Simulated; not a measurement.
# Calculated records

### Stack of honeycomb BAs under 2H-MoSe2, shifted by two thirds of the diagonal in a perpendicular field

The cell holds 5 atoms: 1 As, 1 B, 2 Se and 1 Mo. Its edges and angles: a = 3.331 Å, b = 3.331 Å, c = 24.609 Å, α = 90.0°, β = 90.0°, γ = 120.0°. Regions: layer 1: honeycomb BAs, 2 atoms (1 As and 1 B); layer 2: 2H-MoSe2, 3 atoms (2 Se and 1 Mo). Vacuum lies along c.

```
method                                     : plane-wave DFT, PBE-D3(BJ), built-in PAW (and 1 further level or step)
program                                    : unnamed code
settings of one run                        : cutoff 420 eV, 18×18×1 k-mesh, smearing width 0.02585 eV, 2 layers, PAW set soft 2
cost                                       : 4 runs, 4 min in all on 2 threads of Arm Neoverse V1, shared host (the runs of this entry)
notes                                      : The program’s warnings: xc potential rough in thin density. Semilocal functionals give gaps that are too small, and excitons are not included. Spin-orbit coupling is left out, which matters for the bands of elements this heavy.
gap without field                          : 0.667 eV
ionisation energy, upper face              : 5.11 eV
electron affinity, upper face              : 4.45 eV
step between the vacuum levels             : 0.205 eV
equivalent conductor thickness, atoms held : 8.42 Å
```

The induced dipole equals that of a perfect conductor 8.42 Å thick, while the outer atoms lie 6.61 Å apart; an out-of-plane ε follows only once a thickness t is chosen, by 1 − 1/ε = 8.42 Å / t. The two faces differ: the vacuum level above lies 0.20 eV higher than the one below.

[Logs are printed without paths, hosts, clocks, repeated set-up lines and the standing remarks that a program may print on its own settings, such as how far it seeks lower states.]

[Hosts, paths, dates, database ids (printed as entryN), source tags and the programs' standing remarks are cut or masked in the printed files.]

[Maps of the electrostatic potential energy from the program leave out the sawtooth potential of an applied field or a dipole correction, so their vacuum need not be flat; planar profiles and work functions include it.]
